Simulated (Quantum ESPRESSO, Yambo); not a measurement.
# A GW chain in Yambo: Te2W (2H monolayer), part 3 of 3

Wanted: ground state, empty states, screening and self-energy for Te2W (2H monolayer).

Quantum ESPRESSO 7.5 and Yambo 5.3.0; PBE and many-body steps on it, plane waves. Known limits of the many-body steps: not at the basis limit; no spin-orbit coupling.

So far. Step 3 (Bands along the symmetry lines): The gap is 1.052 eV, as in the run before at this level. Step 4 (Empty states on the mesh, 6×6×1 mesh, 84 bands): On this mesh the gap is 1.052 eV.

### Step 6. Screening and self-energy, 6×6×1 mesh, 84 bands, screening to 74.8 eV

G0W0 replaces the xc potential by the self-energy, built once from these orbitals. Only a window of levels is corrected, while the sums run over the empty bands that the input names.

This step: G0W0 on PBE, plane waves, norm-conserving pseudopotentials.

Contents of gw1.in:

```
HF_and_locXC
gw0
dyson
ppa
em1d
rim_cut
rim_w
RandQpts= 3000000
RandGvec= 100 RL
CUTGeo= "slab z"
RandGvecW= 9 RL
EXXRLvcs= 88 Ry
VXCRLvcs= 352 Ry
Chimod= "HARTREE"
% BndsRnXp
 1 | 84 |
%
NGsBlkXp= 5.5 Ry
% LongDrXp
 1 | 1 | 0 |
%
% GbndRnge
 1 | 84 |
%
DysSolver= "n"
ExtendOut
PPAPntXp= 27.21138 eV
% QPkrange
 1 | 7 | 23 | 36 |
%
```

Run with:

```bash
> OMP_NUM_THREADS=1 mpirun -n 4 yambo -F gw1.in -J gw1 -C gw1 > gw1.log
```

Output:

```text
 Yambo, version 5.3.0

 [02] CORE Variables Setup
 =========================

  [... cell, symmetries and grids as in the set-up ...]

  [02.05] Energies & Occupations
  ==============================

  [X] === General ===
  [X] Electronic Temperature                        :  0.000000  0.000000 [eV K]
  [X] Bosonic    Temperature                        :  0.000000  0.000000 [eV K]
  [X] Finite Temperature mode                       : no
  [X] El. density                                   :  0.33169E+24 [cm-3]
  [X] Fermi Level                                   :  2.903860 [eV]

  [X] === Gaps and Widths ===
  [X] Conduction Band Min                           :  1.051636 [eV]
  [X] Valence Band Max                              :  0.000000 [eV]
  [X] Filled Bands                                  :  31
  [X] Empty Bands                                   :   32   84
  [X] Direct Gap                                    :  1.051636 [eV]
  [X] Direct Gap localized at k                     :   7
  [X] Indirect Gap                                  :  1.051636 [eV]
  [X] Indirect Gap between kpts                     :   7   7
  [X] Last valence band width                       :  0.859824 [eV]
  [X] 1st conduction band width                     :  1.956921 [eV]

 [03] Transferred momenta grid and indexing
 ==========================================

 IBZ Q-points                                      :   7
 BZ  Q-points                                      :   36

 K/Q-points units:
 rlu = crystal or reduced units; cc = cartesian coordinates; iku = interal k-units

 Q [1]          [rlu]:  0.000000  0.000000  0.000000
 Q [2]          [rlu]:  0.17276E-16  0.16667       0.0000
 Q [3]          [rlu]:  0.34551E-16  0.33333       0.0000
 Q [4]          [rlu]: -0.51827E-16 -0.50000       0.0000
 Q [5]          [rlu]:  0.166667  0.166667  0.000000
 Q [6]          [rlu]:  0.166667  0.333333  0.000000
 Q [7]          [rlu]:  0.333333  0.333333  0.000000

 [04] Coloumb potential Random Integration (RIM)
 ===============================================

 Performing RIM of v_slab

  [04.01] RIM initialization
  ==========================

  * Diagonal components only detected *

  8 x (sBL volume)        :  0.043699 [a.u.]
  sBZ random points       :  3000000
  Points outside the sBZ  :  24000829
  RL volume               :  0.196647 [a.u.]
  Integrated volume       :  0.196640 [a.u.]

  [04.02] RIM integrals
  =====================

  Gamma point sphere radius             :  0.042166 [a.u.]
  Points outside the sphere             :  2398884
  [Int_sBZ(q=0) 1/q^2]*(Vol_sBZ)^(-1/3) =:  7.596472
                                 should be <:  7.795600

  Summary of Coulomb integrals for non-metallic bands |Q|[au] RIM/Bare

  Q [1] 0.100000E-4 0.974456 * Q [2] 0.179581 1.054347
  Q [5] 0.311044 1.038566 * Q [3] 0.359163 1.031569
  Q [6] 0.475128 1.019715 * Q [4] 0.538744 1.015331
  Q [7] 0.622088 1.011717
  Non-periodic chartesian directions : none
  Optical renormalization            :  32.12534 [au]
  Polarizability dimension           : length

 [05] Coloumb potential CutOffslab
 =================================

 Cut directionsZ
 Slab Cutoff:Z
 Symmetry test passed : yes

 [06] Dipoles
 ============

  [06.01] Setup: observables and procedures
  =========================================

  [WARNING] [x,Vnl] slows the Dipoles computation. To neglect it rename the ns.kb_pp file

 [07] Dynamic Dielectric Matrix (PPA)
 ====================================

 [WR./gw1//ndb.pp]---------------------------------------------------------------
  Brillouin Zone Q/K grids (IBZ/BZ)                :    7   36    7   36
  RL vectors                                       :  21101 [WF]
  Coulomb cutoff potential                         : slab z
  Electronic Temperature                           :  0.000000 [K]
  Bosonic    Temperature                           :  0.000000 [K]
  PPA    diel. fun.  energies                      : Perdew, Burke & Ernzerhof(X)+Perdew, Burke & Ernzerhof(C)
  wavefunctions                                    : Perdew, Burke & Ernzerhof(X)+Perdew, Burke & Ernzerhof(C)
  Global Gauge                                     : length
  X matrix size                                    :   343
  X band range                                     :    1   84
  X e/h energy range                               : -1.000000 -1.000000 [eV]
  X Time ordering                                  : R
  X Hxc Kernel                                     : HARTREE
  X Drude frequency                                :  0.000000  0.000000
  X poles                                          :  100.0000 [o/o]
  RL vectors in the sum                            :  21101
  [r,Vnl] included                                 : yes
  Field direction                                  :  0.707107E-5  0.707107E-5   0.00000
  BZ energy Double Grid                            : no
  BZ energy DbGd points                            : 0
  BZ Q point size factor                           : -1.000000
  X Optical Averaged directions                    : none

 [08] Local Exchange-Correlation + Non-Local Fock
 ================================================

 [VXC] Plane waves :  140513
 [EXS] Plane waves :  17501

 QP @ state[ 1 ] K range:   1   7
 QP @ state[ 1 ] b range:   23   36

 [xc] Functional : Perdew, Burke & Ernzerhof(X)+Perdew, Burke & Ernzerhof(C)
 [xc] LIBXC used to calculate xc functional
  PP Number of Atomic Species                      :  2
  NLCC RL compoments                               :  140513
  PP Number of Atomic Species                      :  2
  NLCC RL compoments                               :  140513

 [xc] E_xc :  -48.53674 [Ha]
      E_xc :  -97.07349 [Ry]

  Local XC kind (lXC) : Perdew, Burke & Ernzerhof(X)+Perdew, Burke & Ernzerhof(C)
  Non-Local XC kind (nlXC) : Hartree-Fock

  Corrections @ K [1] :  [eV]
 <23|nlXC|23> = -20.53033  0.11750E-16 <23|lXC|23> = -13.63367  0.000000
 <24|nlXC|24> = -20.47880 -0.26421E-16 <24|lXC|24> = -14.10595  0.000000
 <25|nlXC|25> = -15.90010 -0.10727E-17 <25|lXC|25> = -11.96339  0.000000
 <26|nlXC|26> = -14.07097  0.10663E-16 <26|lXC|26> = -11.56050  0.000000
 <27|nlXC|27> = -16.54223  0.12922E-16 <27|lXC|27> = -14.81148  0.000000
 <28|nlXC|28> = -16.54220  0.14704E-17 <28|lXC|28> = -14.81146  0.000000
 <29|nlXC|29> = -16.56395  0.32060E-17 <29|lXC|29> = -15.69478  0.75527E-15
 <30|nlXC|30> = -16.56393  0.88972E-17 <30|lXC|30> = -15.69476  0.15105E-14
 <31|nlXC|31> = -14.81873 -0.11311E-16 <31|lXC|31> = -14.15361  0.000000
 <32|nlXC|32> = -10.57846  0.26159E-17 <32|lXC|32> = -14.71677  0.000000
[...]
Corrections @ K [2] :  [eV]
[...]
Corrections @ K [3] :  [eV]
[...]
Corrections @ K [4] :  [eV]
[...]
Corrections @ K [5] :  [eV]
[...]
Corrections @ K [6] :  [eV]
[...]
Corrections @ K [7] :  [eV]
[...]
<32|nlXC|32> = -11.44504  0.25250E-17 <32|lXC|32> = -15.56507  0.000000
 <33|nlXC|33> = -9.681707  0.42639E-17 <33|lXC|33> = -13.95713  0.000000
 <34|nlXC|34> = -10.79245 -0.28390E-17 <34|lXC|34> = -15.89141  0.000000
 <35|nlXC|35> = -6.297257 -0.73521E-18 <35|lXC|35> = -10.89087  0.000000
 <36|nlXC|36> = -10.53683 -0.76972E-18 <36|lXC|36> = -16.05848  0.000000

  [08.01] Hartree-Fock occupations report
  =======================================

  [Hartree-Fock] === General ===
  [Hartree-Fock] Electronic Temperature             :  0.000000  0.000000 [eV K]
  [Hartree-Fock] Bosonic    Temperature             :  0.000000  0.000000 [eV K]
  [Hartree-Fock] Finite Temperature mode            : no
  [Hartree-Fock] El. density                        :  0.33169E+24 [cm-3]
  [Hartree-Fock] Fermi Level                        :  2.903860 [eV]

  [Hartree-Fock] === Gaps and Widths ===
  [Hartree-Fock] Conduction Band Min                :  5.170204 [eV]
  [Hartree-Fock] Valence Band Max                   : -0.027333 [eV]
  [Hartree-Fock] Filled Bands                       :  31
  [Hartree-Fock] Empty Bands                        :   32   84
  [Hartree-Fock] Direct Gap                         :  5.198992 [eV]
  [Hartree-Fock] Direct Gap localized at k          :   7
  [Hartree-Fock] Indirect Gap                       :  5.197537 [eV]
  [Hartree-Fock] Indirect Gap between kpts          :   7   5
  [Hartree-Fock] Last valence band width            :  2.192306 [eV]
  [Hartree-Fock] 1st conduction band width          :  1.976659 [eV]

 [09] Dyson equation: Newton solver
 ==================================

  [09.01] RIM-W interpolation
  ===========================

  [WARNING] RIM-W works only for 2D semiconductors with slab cutoff
  Found compatible q grid: 2D
  q_min[ 1 ]:  0.16667      0.29064E-11   0.0000     [rlu]
   0.166667  0.083333  0.000000 [iku]
  q_min[ 2 ]:  0.17276E-16  0.16667       0.0000     [rlu]
  -0.54011E-11  0.16667       0.0000     [iku]
  G-vectors :   9
  G-vectors loaded:   63
  Number of interpolated frequencies:  2

  Evaluating coefficients q = 0
  Evaluating coefficients q = 0

  [09.02] RIM-W integrals
  =======================

  8 x (sBL volume)        :  0.043699 [a.u.]
  sBZ random points       :  3000000
  Points outside the sBZ  :  24000829
  RL volume               :  0.196647 [a.u.]
  Integrated volume       :  0.196640 [a.u.]

  [09.03] RIM integrals
  =====================

  Comparison between head Wc = W - v averages: < Wc > [au] RIM-W/RIM

   < -Wc [Q = 1] > 0.427658E-1 0.851915E-4 * < -Wc [Q = 2] > 0.005417 0.005234
   < -Wc [Q = 3] > 0.966471E-3 0.948167E-3 * < -Wc [Q = 4] > 0.328962E-3 0.325664E-3
   < -Wc [Q = 5] > 0.001402 0.001369 * < -Wc [Q = 6] > 0.463725E-3 0.458634E-3
   < -Wc [Q = 7] > 0.222140E-3 0.220708E-3

  Comparison between head Wc = W - v averages: < Wc > [au] RIM-W/RIM

   < -Wc [G = 1,G`=0] > 0.427658E-1 0.851915E-4 * < -Wc [G = 2,G`=0] >-0.002461 0.000000
   < -Wc [G = 3,G`=0] >-0.002461 0.000000 * < -Wc [G = 4,G`=0] >-0.344101E-4  0.00000
   < -Wc [G = 5,G`=0] >-0.344101E-4  0.00000 * < -Wc [G = 6,G`=0] > 0.175108E-3  0.00000
   < -Wc [G = 7,G`=0] > 0.175108E-3  0.00000 * < -Wc [G = 8,G`=0] >-0.179844E-4  0.00000
   < -Wc [G = 9,G`=0] >-0.179844E-4  0.00000

 [10] G0W0 (W PPA)
 =================

 [  GW  ] Bands range     :    1   84
 [GW/PPA] G damping       :  0.100000 [eV]

 QP @ state[ 1 ] K range:   1   7
 QP @ state[ 1 ] b range:   23   36

  Sc/G bands                                       :    1   84
  Sc/G damping                                     :  0.100000 ev
  Sc bands terminator                              : no
  Sx RL components                                 :  17501

  QP @ state[ 1 ] K range                          :   1   7
  QP @ state[ 1 ] b range                          :   23   36
  GF energies kind                                 : Perdew, Burke & Ernzerhof(X)+Perdew, Burke & Ernzerhof(C)
  GF WF`s kind                                     : Perdew, Burke & Ernzerhof(X)+Perdew, Burke & Ernzerhof(C)
  Xs energies kind                                 : Perdew, Burke & Ernzerhof(X)+Perdew, Burke & Ernzerhof(C)
  Xs WF`s kind                                     : Perdew, Burke & Ernzerhof(X)+Perdew, Burke & Ernzerhof(C)

 [14] Game Over & Game summary
```

Numbers from this step:

```yaml
g0w0_gap_on_the_mesh: 1.767 eV
starting_gap_on_the_mesh: 1.052 eV
k_of_the_valence_top: 0.3333, 0.3333, 0
k_of_the_conduction_bottom: 0.3333, 0.3333, 0
least_direct_g0w0_gap_on_the_computed_points: 1.767 eV
z_at_the_valence_top: 0.7295
z_at_the_conduction_bottom: 0.7249
```

The gap on the mesh goes from 1.05 eV to 1.77 eV, a correction of +0.72 eV.

Limits: finite bands, cutoff and mesh; no spin-orbit coupling. v1 is the top filled band, c1 the lowest empty one. Levels before and after the correction, in eV, zero at the valence-band top of each column:

|  | conduction bottom | valence top |
| --- | --- | --- |
| Kohn-Sham | 1.05 | 0.00 |
| G0W0 | 1.77 | 0.00 |

|  | level | energy (eV) |
| --- | --- | --- |
| Kohn-Sham | (0.333 0.333 0) v4 | -3.196 |
| Kohn-Sham | (0.333 0.333 0) v3 | -3.173 |
| Kohn-Sham | (0.333 0.333 0) v2 | -1.894 |
| Kohn-Sham | (0.333 0.333 0) v1 | 0.000 |
| Kohn-Sham | (0.333 0.333 0) c1 | 1.052 |
| Kohn-Sham | (0.333 0.333 0) c2 | 2.068 |
| Kohn-Sham | (0.333 0.333 0) c3 | 2.794 |
| Kohn-Sham | (0.333 0.333 0) c4 | 4.199 |
| G0W0 | (0.333 0.333 0) v4 | -3.734 |
| G0W0 | (0.333 0.333 0) v3 | -3.842 |
| G0W0 | (0.333 0.333 0) v2 | -2.308 |
| G0W0 | (0.333 0.333 0) v1 | 0.000 |
| G0W0 | (0.333 0.333 0) c1 | 1.767 |
| G0W0 | (0.333 0.333 0) c2 | 2.642 |
| G0W0 | (0.333 0.333 0) c3 | 3.551 |
| G0W0 | (0.333 0.333 0) c4 | 4.568 |

### Step 7. Where the time went

Times are wall times on the hardware named with each run. The host was busy with other work, so they are no guide to cost.

| step | time | memory (GiB) |
| --- | --- | --- |
| ground state | 1.9 min | 0.93 |
| bands along the symmetry lines | 32 s | 0.67 |
| empty states on the mesh | 46 s | 0.96 |

### Step 8. Summary of results

| Property | Result |
| --- | --- |
| PBE gap | 1.05 eV, direct |
| G0W0 gap on the mesh | 1.77 eV |
| GW settings | 6×6×1 mesh, 84 bands, screening to 74.8 eV, Godby-Needs plasmon pole |
| known limits | not at the basis limit; no spin-orbit coupling |

**Reading.** G0W0 moves the gap on the mesh from 1.05 eV to 1.77 eV (+0.72 eV), with Z of 0.73 and 0.72 at the edges. The dearest step here is «screening and self-energy». Bands and cutoff are finite, so the gap is not at the basis limit. The miss can reach some tenths of an eV and take either sign; the mesh is an error of its own. The many-body steps are scalar-relativistic: spin-orbit coupling is not in them.

[Paths, hosts, dates, memory and timing lines, banners, echoed tables and standing remarks are left out of the program output.]

[Logs are printed without paths, hosts, clocks, repeated set-up lines and the standing remarks that a program may print on its own settings, such as how far it seeks lower states.]

[Runs of the session that timed out or met a known fault of the program may be left out.]

[Hosts, paths, dates, database ids (printed as entryN), source tags and the programs' standing remarks are cut or masked in the printed files.]
